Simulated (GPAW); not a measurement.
# Calculated records

```xyz
6
Lattice="3.150 0.000 0.000 0.000 3.150 0.000 0.000 0.000 25.020" Properties=species:S:1:pos:R:3 subject="S/Mo(100): work function by functional and basis" method="GPAW, PAW setups; slab in vacuum (and 2 further levels or steps)" program="GPAW 26.7.0" settings_of_one_run="mode pw, cutoff 400 eV, PBE, k mesh (10, 10), fermi-dirac smearing, smearing width 0.1 eV, nbands 160, dipole on, probe 5.8 Å" cost="9 runs, 2 h in all on 1 thread of Arm Neoverse V1, shared host (the runs of this entry)" notes="The in-plane lattice was kept as typed, which isn’t the functional’s own and leaves some strain; spin-orbit coupling and temperature are left out." work_function_upper_and_lower_face="5.468 and 3.956 eV" dipole_along_the_normal="-0.0828 e Å"
Mo    0.000    0.000    8.000
Mo    1.575    1.575    9.575
Mo    0.000    0.000   11.150
Mo    1.575    1.575   12.752
Mo    0.000    0.000   14.354
S     0.000    0.000   16.499
```

[Logs are printed without paths, hosts, clocks, repeated set-up lines and the standing remarks that a program may print on its own settings, such as how far it seeks lower states.]

[Hosts, paths, dates, database ids (printed as entryN), source tags and the programs' standing remarks are cut or masked in the printed files.]
